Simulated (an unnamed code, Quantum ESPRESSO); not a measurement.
# Rh(100), 5 layers against a metal electrode, part 3 of 7

Aim: potential against charge for Rh(100), 5 layers facing a metal electrode, and the capacitance that follows.

Quantum ESPRESSO 7.5; plane-wave DFT, PBE, GBRV ultrasoft pseudopotentials; geometry by the unnamed code with PAW datasets.

So far. Step 3 (Self-consistent run: charge -0.0217 e): Gauss's law asks for a slope of 180.95 q/A = -0.544 eV/Å in the gap; the run gives -0.544. Step 4 (Ground state: charge -0.0108 e): The electrode's potential over the Fermi level goes from 2.257 to 3.687 eV, the far face's from 5.080 to 5.087 eV.

**5. Ground state**

q2.in

```
&control
  prefix = 'q2'
  outdir = './out'
  pseudo_dir = './pseudo'
  calculation = 'scf'
  tprnfor = .true.
/
&system
  ibrav = 0
  nat = 5
  ntyp = 1
  ecutwfc = 40
  ecutrho = 200
  occupations = 'smearing'
  smearing = 'mv'
  degauss = 0.02
  assume_isolated = 'esm'
  esm_bc = 'bc3'
  tot_charge = 0.0
/
&electrons
  conv_thr = 1e-08
  mixing_beta = 0.4
  electron_maxstep = 120
  mixing_mode = 'local-TF'
  startingpot = 'file'
/
ATOMIC_SPECIES
  Rh  102.9055  rh_pbe_v1.4.uspp.F.UPF
CELL_PARAMETERS angstrom
  2.68700576850000 0.00000000000000 0.00000000000000
  0.00000000000000 2.68700576850000 0.00000000000000
  0.00000000000000 0.00000000000000 22.60000000000000
ATOMIC_POSITIONS crystal
  Rh  0.000000000000 0.000000000000 -0.146048524770
  Rh  0.500000000000 0.500000000000 -0.061977728370
  Rh  0.000000000000 0.000000000000 0.022093068130
  Rh  0.500000000000 0.500000000000 0.108499502727
  Rh  -0.000000000000 0.000000000000 0.190296312380
K_POINTS automatic
  10 10 1 0 0 0
```

Started as:

```sh
> cp -r out/q1.save out/q2.save
> OMP_NUM_THREADS=1 mpirun -n 4 pw.x -nk 4 -in q2.in > q2.out
```

Log:

```text
[banner, memory and clock lines left out]
Program PWSCF v.7.5 starts
[...]
Message from routine setup:
[...]
number of electrons       =        75.00
     number of Kohn-Sham states=           46
     kinetic-energy cutoff     =      40.0000  Ry
     charge density cutoff     =     200.0000  Ry
[...]
number of k points=    21  Marzari-Vanderbilt smearing, width (Ry)=  0.0200
[...]
Dense  grid:    52725 G-vectors     FFT dimensions: (  24,  24, 200)
[...]
The initial density is read from file :
[...]
negative rho (up, down):  2.919E-01 0.000E+00
     Starting wfcs are   60 randomized atomic wfcs
[...]
negative rho (up, down):  2.921E-01 0.000E+00
[...]
estimated scf accuracy    <       7.75749925 Ry
[...]
negative rho (up, down):  2.920E-01 0.000E+00
[...]
estimated scf accuracy    <       5.86991244 Ry
[...]
negative rho (up, down):  2.920E-01 0.000E+00
[...]
estimated scf accuracy    <       0.04448031 Ry
[...]
negative rho (up, down):  2.919E-01 0.000E+00
[...]
estimated scf accuracy    <       0.00937045 Ry
[...]
negative rho (up, down):  2.918E-01 0.000E+00
[...]
estimated scf accuracy    <       0.02119885 Ry
[...]
negative rho (up, down):  2.917E-01 0.000E+00
[...]
estimated scf accuracy    <       0.01001361 Ry
[...]
negative rho (up, down):  2.917E-01 0.000E+00
[...]
estimated scf accuracy    <       0.01035992 Ry
[...]
negative rho (up, down):  2.917E-01 0.000E+00
[...]
estimated scf accuracy    <       0.00788547 Ry
[...]
negative rho (up, down):  2.918E-01 0.000E+00
[...]
estimated scf accuracy    <       0.00106361 Ry
[...]
negative rho (up, down):  2.918E-01 0.000E+00
[...]
estimated scf accuracy    <       0.00054079 Ry
[...]
negative rho (up, down):  2.918E-01 0.000E+00
[...]
estimated scf accuracy    <       0.00013520 Ry
[...]
negative rho (up, down):  2.919E-01 0.000E+00
[...]
estimated scf accuracy    <       0.00012249 Ry
[...]
negative rho (up, down):  2.919E-01 0.000E+00
[...]
estimated scf accuracy    <       0.00040403 Ry
[...]
negative rho (up, down):  2.919E-01 0.000E+00
[...]
estimated scf accuracy    <       0.00027645 Ry
[...]
negative rho (up, down):  2.919E-01 0.000E+00
[...]
estimated scf accuracy    <       0.00024309 Ry
[...]
negative rho (up, down):  2.919E-01 0.000E+00
[...]
estimated scf accuracy    <       0.00004979 Ry
[...]
negative rho (up, down):  2.919E-01 0.000E+00
[...]
estimated scf accuracy    <       0.00002690 Ry
[...]
negative rho (up, down):  2.919E-01 0.000E+00
[...]
estimated scf accuracy    <       0.00000237 Ry
[...]
negative rho (up, down):  2.919E-01 0.000E+00
[...]
estimated scf accuracy    <       0.00000073 Ry
[...]
negative rho (up, down):  2.919E-01 0.000E+00
[...]
estimated scf accuracy    <       0.00000053 Ry
[...]
negative rho (up, down):  2.920E-01 0.000E+00
[...]
estimated scf accuracy    <       0.00000191 Ry
[...]
negative rho (up, down):  2.919E-01 0.000E+00
[...]
estimated scf accuracy    <       0.00000008 Ry
[...]
negative rho (up, down):  2.919E-01 0.000E+00
[...]
estimated scf accuracy    <       0.00000003 Ry
[...]
negative rho (up, down):  2.920E-01 0.000E+00
[...]
estimated scf accuracy    <       0.00000003 Ry
[...]
negative rho (up, down):  2.920E-01 0.000E+00
[...]
the Fermi energy is    -5.1227 ev
!    total energy              =    -855.84507905 Ry
     estimated scf accuracy    <          2.1E-09 Ry
     smearing contrib. (-TS)   =       0.00226136 Ry
     internal energy E=F+TS    =    -855.84734041 Ry
[...]
one-electron contribution =  -95650.96086792 Ry
     hartree contribution      =   47821.26035038 Ry
     xc contribution           =    -149.56312251 Ry
     ewald contribution        =   47123.41629964 Ry
     convergence has been achieved in  25 iterations
     negative rho (up, down):  2.920E-01 0.000E+00
[...]
Total force =     0.029289     Total SCF correction =     0.000408
[...]
```

Read from the output:

| Item | Value |
| --- | --- |
| Fermi energy | -5.123 eV |
| vacuum line at the lower end of the cell, over the Fermi level | 5.095 eV |
| slope of the potential above | 3.31e-5 eV/Å |
| vacuum line at the upper end of the cell, over the Fermi level | 5.123 eV |

The run needed 25 iterations to bring the estimated error under 1e-08 Ry.

The electrode's potential over the Fermi level goes from 3.687 to 5.123 eV, the far face's from 5.087 to 5.095 eV.

**6. SCF with pw.x: charge 0.0108 e**

q3.in, as its differences from the input of step 5:

```diff
@@ -1,3 +1,3 @@
 &control
-  prefix = 'q2'
+  prefix = 'q3'
   outdir = './out'
@@ -18,3 +18,3 @@
   esm_bc = 'bc3'
-  tot_charge = 0.0
+  tot_charge = 0.0108
 /
```

Started as:

```sh
> cp -r out/q2.save out/q3.save
> OMP_NUM_THREADS=1 mpirun -n 4 pw.x -nk 4 -in q3.in > q3.out
```

Log:

```text
[banner, memory and clock lines left out]
Program PWSCF v.7.5 starts
[...]
Message from routine setup:
[...]
number of electrons       =        74.99
     number of Kohn-Sham states=           45
     kinetic-energy cutoff     =      40.0000  Ry
     charge density cutoff     =     200.0000  Ry
[...]
number of k points=    21  Marzari-Vanderbilt smearing, width (Ry)=  0.0200
[...]
Dense  grid:    52725 G-vectors     FFT dimensions: (  24,  24, 200)
[...]
The initial density is read from file :
[...]
negative rho (up, down):  2.919E-01 0.000E+00
     Starting wfcs are   60 randomized atomic wfcs
[...]
negative rho (up, down):  2.921E-01 0.000E+00
[...]
estimated scf accuracy    <       7.70620626 Ry
[...]
negative rho (up, down):  2.920E-01 0.000E+00
[...]
estimated scf accuracy    <       5.88525647 Ry
[...]
negative rho (up, down):  2.920E-01 0.000E+00
[...]
estimated scf accuracy    <       0.04492446 Ry
[...]
negative rho (up, down):  2.920E-01 0.000E+00
[...]
estimated scf accuracy    <       0.01348487 Ry
[...]
negative rho (up, down):  2.918E-01 0.000E+00
[...]
estimated scf accuracy    <       0.02238026 Ry
[...]
negative rho (up, down):  2.917E-01 0.000E+00
[...]
estimated scf accuracy    <       0.01336943 Ry
[...]
negative rho (up, down):  2.917E-01 0.000E+00
[...]
estimated scf accuracy    <       0.01298571 Ry
[...]
negative rho (up, down):  2.917E-01 0.000E+00
[...]
estimated scf accuracy    <       0.00926610 Ry
[...]
negative rho (up, down):  2.917E-01 0.000E+00
[...]
estimated scf accuracy    <       0.00106745 Ry
[...]
negative rho (up, down):  2.917E-01 0.000E+00
[...]
estimated scf accuracy    <       0.00032646 Ry
[...]
negative rho (up, down):  2.918E-01 0.000E+00
[...]
estimated scf accuracy    <       0.00026154 Ry
[...]
negative rho (up, down):  2.919E-01 0.000E+00
[...]
estimated scf accuracy    <       0.00011517 Ry
[...]
negative rho (up, down):  2.918E-01 0.000E+00
[...]
estimated scf accuracy    <       0.00115292 Ry
[...]
negative rho (up, down):  2.919E-01 0.000E+00
[...]
estimated scf accuracy    <       0.00011014 Ry
[...]
negative rho (up, down):  2.919E-01 0.000E+00
[...]
estimated scf accuracy    <       0.00036899 Ry
[...]
negative rho (up, down):  2.919E-01 0.000E+00
[...]
estimated scf accuracy    <       0.00035511 Ry
[...]
negative rho (up, down):  2.918E-01 0.000E+00
[...]
estimated scf accuracy    <       0.00069578 Ry
[...]
negative rho (up, down):  2.918E-01 0.000E+00
[...]
estimated scf accuracy    <       0.00033430 Ry
[...]
negative rho (up, down):  2.918E-01 0.000E+00
[...]
estimated scf accuracy    <       0.00003786 Ry
[...]
negative rho (up, down):  2.919E-01 0.000E+00
[...]
estimated scf accuracy    <       0.00014954 Ry
[...]
negative rho (up, down):  2.919E-01 0.000E+00
[...]
estimated scf accuracy    <       0.00000198 Ry
[...]
negative rho (up, down):  2.919E-01 0.000E+00
[...]
estimated scf accuracy    <       0.00000354 Ry
[...]
negative rho (up, down):  2.919E-01 0.000E+00
[...]
estimated scf accuracy    <       0.00000214 Ry
[...]
negative rho (up, down):  2.919E-01 0.000E+00
[...]
estimated scf accuracy    <       0.00000245 Ry
[...]
negative rho (up, down):  2.919E-01 0.000E+00
[...]
estimated scf accuracy    <       0.00000024 Ry
[...]
negative rho (up, down):  2.919E-01 0.000E+00
[...]
estimated scf accuracy    <       0.00000004 Ry
[...]
negative rho (up, down):  2.919E-01 0.000E+00
[...]
estimated scf accuracy    <       0.00000002 Ry
[...]
negative rho (up, down):  2.919E-01 0.000E+00
[...]
estimated scf accuracy    <       0.00000002 Ry
[...]
negative rho (up, down):  2.919E-01 0.000E+00
[...]
the Fermi energy is    -6.5726 ev
!    total energy              =    -855.84043269 Ry
     estimated scf accuracy    <          5.3E-09 Ry
     smearing contrib. (-TS)   =       0.00223386 Ry
     internal energy E=F+TS    =    -855.84266655 Ry
[...]
one-electron contribution =  -95642.94194840 Ry
     hartree contribution      =   47813.24168490 Ry
     xc contribution           =    -149.55870269 Ry
     ewald contribution        =   47123.41629964 Ry
     convergence has been achieved in  29 iterations
     negative rho (up, down):  2.919E-01 0.000E+00
[...]
Total force =     0.029411     Total SCF correction =     0.000792
[...]
```

This step gave:

- Fermi energy: -6.573 eV
- vacuum line at the lower end of the cell, over the Fermi level: 5.091 eV
- slope of the potential above: 0.2708 eV/Å
- vacuum line at the upper end of the cell, over the Fermi level: 6.573 eV

The electrode's potential over the Fermi level goes from 5.123 to 6.573 eV, the far face's from 5.095 to 5.091 eV.

**7. SCF with pw.x: charge 0.0217 e**

q4.in, as its differences from the input of step 6:

```diff
@@ -1,3 +1,3 @@
 &control
-  prefix = 'q3'
+  prefix = 'q4'
   outdir = './out'
@@ -18,3 +18,3 @@
   esm_bc = 'bc3'
-  tot_charge = 0.0108
+  tot_charge = 0.0217
 /
```

Started as:

```sh
> cp -r out/q3.save out/q4.save
> OMP_NUM_THREADS=1 mpirun -n 4 pw.x -nk 4 -in q4.in > q4.out
```

Log:

```text
[banner, memory and clock lines left out]
Program PWSCF v.7.5 starts
[...]
Message from routine setup:
[...]
number of electrons       =        74.98
     number of Kohn-Sham states=           45
     kinetic-energy cutoff     =      40.0000  Ry
     charge density cutoff     =     200.0000  Ry
[...]
number of k points=    21  Marzari-Vanderbilt smearing, width (Ry)=  0.0200
[...]
Dense  grid:    52725 G-vectors     FFT dimensions: (  24,  24, 200)
[...]
The initial density is read from file :
[...]
negative rho (up, down):  2.919E-01 0.000E+00
     Starting wfcs are   60 randomized atomic wfcs
[...]
negative rho (up, down):  2.921E-01 0.000E+00
[...]
estimated scf accuracy    <       7.93883366 Ry
[...]
negative rho (up, down):  2.920E-01 0.000E+00
[...]
estimated scf accuracy    <       6.13680249 Ry
[...]
negative rho (up, down):  2.920E-01 0.000E+00
[...]
estimated scf accuracy    <       0.04996631 Ry
[...]
negative rho (up, down):  2.919E-01 0.000E+00
[...]
estimated scf accuracy    <       0.01213653 Ry
[...]
negative rho (up, down):  2.918E-01 0.000E+00
[...]
estimated scf accuracy    <       0.02276680 Ry
[...]
negative rho (up, down):  2.917E-01 0.000E+00
[...]
estimated scf accuracy    <       0.01083418 Ry
[...]
negative rho (up, down):  2.917E-01 0.000E+00
[...]
estimated scf accuracy    <       0.01162049 Ry
[...]
negative rho (up, down):  2.917E-01 0.000E+00
[...]
estimated scf accuracy    <       0.00748489 Ry
[...]
negative rho (up, down):  2.917E-01 0.000E+00
[...]
estimated scf accuracy    <       0.00102609 Ry
[...]
negative rho (up, down):  2.918E-01 0.000E+00
[...]
estimated scf accuracy    <       0.00044325 Ry
[...]
negative rho (up, down):  2.918E-01 0.000E+00
[...]
estimated scf accuracy    <       0.00011726 Ry
[...]
negative rho (up, down):  2.918E-01 0.000E+00
[...]
estimated scf accuracy    <       0.00005611 Ry
[...]
negative rho (up, down):  2.918E-01 0.000E+00
[...]
estimated scf accuracy    <       0.00046088 Ry
[...]
negative rho (up, down):  2.919E-01 0.000E+00
[...]
estimated scf accuracy    <       0.00021600 Ry
[...]
negative rho (up, down):  2.919E-01 0.000E+00
[...]
estimated scf accuracy    <       0.00030287 Ry
[...]
negative rho (up, down):  2.919E-01 0.000E+00
[...]
estimated scf accuracy    <       0.00000685 Ry
[...]
negative rho (up, down):  2.919E-01 0.000E+00
[...]
estimated scf accuracy    <       0.00005604 Ry
[...]
negative rho (up, down):  2.919E-01 0.000E+00
[...]
estimated scf accuracy    <       0.00002267 Ry
[...]
negative rho (up, down):  2.919E-01 0.000E+00
[...]
estimated scf accuracy    <       0.00000392 Ry
[...]
negative rho (up, down):  2.919E-01 0.000E+00
[...]
estimated scf accuracy    <       0.00000007 Ry
[...]
negative rho (up, down):  2.919E-01 0.000E+00
[...]
estimated scf accuracy    <       0.00000018 Ry
[...]
negative rho (up, down):  2.919E-01 0.000E+00
[...]
estimated scf accuracy    <       0.00000005 Ry
[...]
negative rho (up, down):  2.919E-01 0.000E+00
[...]
estimated scf accuracy    <       0.00000006 Ry
[...]
negative rho (up, down):  2.919E-01 0.000E+00
[...]
estimated scf accuracy    <       0.00000008 Ry
[...]
negative rho (up, down):  2.919E-01 0.000E+00
[...]
estimated scf accuracy    <       0.00000002 Ry
[...]
negative rho (up, down):  2.919E-01 0.000E+00
[...]
estimated scf accuracy    <       0.00000001 Ry
[...]
negative rho (up, down):  2.919E-01 0.000E+00
[...]
the Fermi energy is    -8.0495 ev
!    total energy              =    -855.83457399 Ry
     estimated scf accuracy    <          3.5E-09 Ry
     smearing contrib. (-TS)   =       0.00219802 Ry
     internal energy E=F+TS    =    -855.83677201 Ry
[...]
one-electron contribution =  -95634.82437971 Ry
     hartree contribution      =   47805.12558557 Ry
     xc contribution           =    -149.55427752 Ry
     ewald contribution        =   47123.41629964 Ry
     convergence has been achieved in  27 iterations
     negative rho (up, down):  2.919E-01 0.000E+00
[...]
Total force =     0.029449     Total SCF correction =     0.000632
[...]
```

Numbers from this step:

- Fermi energy: -8.050 eV
- vacuum line at the lower end of the cell, over the Fermi level: 5.101 eV
- slope of the potential above: 0.5440 eV/Å
- vacuum line at the upper end of the cell, over the Fermi level: 8.050 eV

The electrode's potential over the Fermi level goes from 6.573 to 8.050 eV, the far face's from 5.091 to 5.101 eV.

[end of part 3 of 7]

[Logs are printed without paths, hosts, clocks, repeated set-up lines and the standing remarks that a program may print on its own settings, such as how far it seeks lower states.]

[Hosts, paths, dates, database ids (printed as entryN), source tags and the programs' standing remarks are cut or masked in the printed files.]

[Maps of the electrostatic potential energy from the unnamed code leave out the sawtooth potential of an applied field or a dipole correction, so their vacuum need not be flat; planar profiles and work functions include it.]
